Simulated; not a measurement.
## AsAu3 (model cell, started as anti-ReO3 type): phonon inputs changed

Wanted: the effect of changed and faulty phonon settings on AsAu3 (model cell, started as anti-ReO3 type).

Calculated with an electronic-structure code; DFT PBEsol, scalar-relativistic, plane waves, PAW.

This is a report of a sequence of runs, with most program output left out.

The structure was built from a prototype and need not be the compound's stable phase.

### Step 1. The structure

The structure is cubic, space group Pm-3m (No. 221). Conventional cell: a = 4.854 Å, b = 4.854 Å, c = 4.854 Å, α = 90.00°, β = 90.00°, γ = 90.00°. Nearest to As lie 6 Au at 2.43 Å. Nearest to Au lie 2 As at 2.43 Å. Farther neighbours are not listed.

### Step 2. Modes at Γ

The cell comes from relaxations at this level that are not shown. The zone centre comes first: it holds the modes that light can see, as far as symmetry allows. The response to a homogeneous field gives the Born charges and the dielectric tensor.

Input file input.yaml:

```yaml
crystal:
  lattice:
    - [4.8540767868, 0.0, 0.0]
    - [0.0, 4.8540767868, 0.0]
    - [0.0, 0.0, 4.8540767868]
  atoms:
    - { symbol: As, position: [0.0, 0.0, 0.0] }
    - { symbol: Au, position: [0.5, 0.0, 0.0] }
    - { symbol: Au, position: [0.0, 0.5, 0.0] }
    - { symbol: Au, position: [0.0, 0.0, 0.5] }
kpoints:
  mp_grid: { grid: [6, 6, 6] }
hamiltonian:
  xc: pbesol
scf:
  occupations: { method: fixed }
output:
  eigenvalues: true
phonons:
  method: dfpt
  dielectric: true
  rigid_motions: translations
```

Launch:

```console
dft run input.yaml --threads 4 --pin off --max-ram 7168MiB --backend cpu --events-out ev --progress --plain --runs-dir out
```

Run time: 94 s. Hardware: 4 threads of Arm Neoverse V1, shared host; peak memory 1.6 GiB; 5.9 min of CPU time.

This step gave:

* gap on the k-mesh: 0.3261 eV
* volume per atom: 28.59 Å³
* sum-rule residual before enforcement: 1.24e-4 eV/Å²
* miss of the charge sum rule: 0.1426 e
* estimated error of the dielectric tensor: 2.027
* estimated error of the Born charges: 1.248 e
* point group: m-3m
* highest optical mode at the zone centre (no LO-TO term): 234.3 cm⁻¹
* lowest optical zone-centre mode: -98.26 cm⁻¹
* mean high-frequency dielectric constant: 17.45
* largest Born charge (third of the trace): -2.958 e
* top of the zone-centre spectrum with the field: 239.6 cm⁻¹

Without the LO-TO term. Patterns of degenerate modes are one choice out of their space. The modes at Γ (shares of kinetic energy by element, %) (negative means imaginary):

```
mode  frequency (cm⁻¹)  symmetry  As %  Au %
   1             -98.3       T1u    30    70
   2             -98.3       T1u    30    70
   3             -98.3       T1u    30    70
   4             -56.7       T2u     0   100
   5             -56.7       T2u     0   100
   6             -56.7       T2u     0   100
   7               0.0  acoustic    11    89
   8               0.0  acoustic    11    89
   9               0.0  acoustic    11    89
  10             234.3       T1u    59    41
  11             234.3       T1u    59    41
  12             234.3       T1u    59    41
```

Displacements in mode 3 (-98.3 cm⁻¹), the largest set to 1:
```
As1  0.01  0.20  1.00
Au2  0.01 -0.10 -0.50
Au3  0.00  0.13 -0.50
Au4  0.00 -0.10  0.62
```

Displacements in mode 10 (234.3 cm⁻¹), the largest set to 1:
```
As1  0.00  0.03  1.00
Au2  0.00  0.00  0.06
Au3  0.00 -0.01  0.06
Au4  0.00  0.00 -0.51
```

Before it was imposed, the acoustic sum rule was missed by 1.2e-4 eV/Å² and the charge sum rule by 0.14 e. The charge miss is large and points to the mesh or the basis. The lowest optical mode is imaginary, 98.3i cm⁻¹, so the energy falls along it.

The log warns of the k mesh: “the force constants stand on the 6×6×6 k-mesh, whose period is 6.81 times the interband length at k = (0.0000, -0.5000, -0.5000), direct gap 0.326 eV, under 14: take them and everything formed from them as unconverged”.

### Step 3. Response at finite wavevector

Stability and thermal properties need the whole zone. Linear response on a 2×2×2 q mesh gives force constants as far as a supercell of that size would, and the tensors from the zone-centre run are typed in so that the long-range dipole term is interpolated apart.

input.yaml, the sections that differ from step 2:

```yaml
phonons:
  method: dfpt
  qmesh: [2, 2, 2]
  temperatures: { t_max: 1000, t_step: 50 }
  qpath:
    path:
      - [[0.0, 0.0, 0.0], [0.0, 0.5, 0.0], [0.5, 0.5, 0.0], [0.0, 0.0, 0.0], [0.5, 0.5, 0.5], [0.0, 0.5, 0.0]]
      - [[0.5, 0.5, 0.5], [0.5, 0.5, 0.0]]
    npoints: 10
  non_analytic_term:
    high_frequency_dielectric_tensor: [[17.4545, 0.0, 0.0], [0.0, 17.4545, 0.0], [0.0, 0.0, 17.4545]]
    born_effective_charges:
      - { species: As, tensor: [[-2.9583, 0.0, 0.0], [0.0, -2.9583, 0.0], [0.0, 0.0, -2.9583]] }
      - { species: Au, tensor: [[1.438, 0.0, 0.0], [0.0, 0.7601, 0.0], [0.0, 0.0, 0.7601]] }
      - { species: Au, tensor: [[0.7601, 0.0, 0.0], [0.0, 1.438, 0.0], [0.0, 0.0, 0.7601]] }
      - { species: Au, tensor: [[0.7601, 0.0, 0.0], [0.0, 0.7601, 0.0], [0.0, 0.0, 1.438]] }
    source: "zone-centre run at this cell"
# crystal, kpoints, hamiltonian, scf, output: as in step 2
```

It took 2.6 min on 4 threads; peak memory 1.1 GiB.

This step gave:

| Quantity | Value |
| --- | --- |
| sum-rule residual before enforcement | 4.25e-5 eV/Å² |
| lowest frequency on the path | -98.26 cm⁻¹ |
| highest frequency on the path or at a solved wavevector | 241.2 cm⁻¹ |
| lowest mode on the q mesh (acoustic modes at Γ apart) | -98.26 cm⁻¹ |

Frequencies (cm⁻¹) solved at each irreducible wavevector; negative means imaginary. Frequencies by wavevector, by row:

```
q in reciprocal lattice units  star  mode 1  mode 2  mode 3  mode 4  mode 10  mode 11  mode 12
                        0 0 0     1   -98.3   -98.3   -98.3   -56.7    234.3    234.3    234.3
                     0 0 -0.5     3   -84.2   -84.2   -50.2   -48.9    239.3    239.3    240.4
                  0 -0.5 -0.5     3   -66.9   -50.3   -50.3   -24.3    236.8    236.8    240.5
               -0.5 -0.5 -0.5     1   -25.5   -25.5   -25.5    33.8    234.5    234.5    234.5
```

Symmetry leaves 4 wavevectors to solve. The lowest mode among them, the acoustic zeros apart, lies at Γ and is imaginary, 98.3i cm⁻¹, so the energy falls along it.

### Step 4. Test: a path without a q mesh

The change under test: a path without a q mesh. Against the base run the input also has no typed dielectric and Born tensors and a cap on SCF iterations.

input.yaml, the sections that differ from step 3:

```yaml
scf:
  occupations: { method: fixed }
  max_iter: 60
phonons:
  method: dfpt
  qpath: { path: [[0, 0, 0], [0.5, 0, 0]], npoints: 10 }
# crystal, kpoints, hamiltonian, output: as in step 3
```

It took 0.02 s on 4 threads; peak memory 0.031 GiB.

The program refused the input before any cycle.

The program's message: “Error: invalid value for `phonons.qpath`: set with method: dfpt but no qmesh — the dispersion is interpolated from the force constants that qmesh's solves give; without qmesh the run has at most the z …”

The fault put into the input: a path without a q mesh.

### Step 5. Summary of results

- highest optical mode at the zone centre (no LO-TO term), base: 234 cm⁻¹
- lowest optical zone-centre mode, base: -98.3 cm⁻¹

**Reading.** With a path without a q mesh the run was refused at the start: a path without a q mesh. The base run itself has imaginary modes: it ran to its end, but the structure is not a minimum. With the field response the log warns that the k mesh is coarse for the force constants too, so the frequencies may not be converged. In at least one run the field response is not settled by the k meshes in reach, so its dielectric tensor, Born charges and longitudinal modes are rough. Spin-orbit coupling is left out, which can matter for the heavy elements here. The starting cell was built on a prototype and not taken from a measurement, so the phase need not exist. These are harmonic frequencies at zero temperature: anharmonic shifts, linewidths and thermal expansion are left out.

[Logs are printed without paths, hosts, clocks, repeated set-up lines and the standing remarks that a program may print on its own settings, such as how far it seeks lower states.]

[Hosts, paths, dates, database ids (printed as entryN), source tags and the programs' standing remarks are cut or masked in the printed files.]
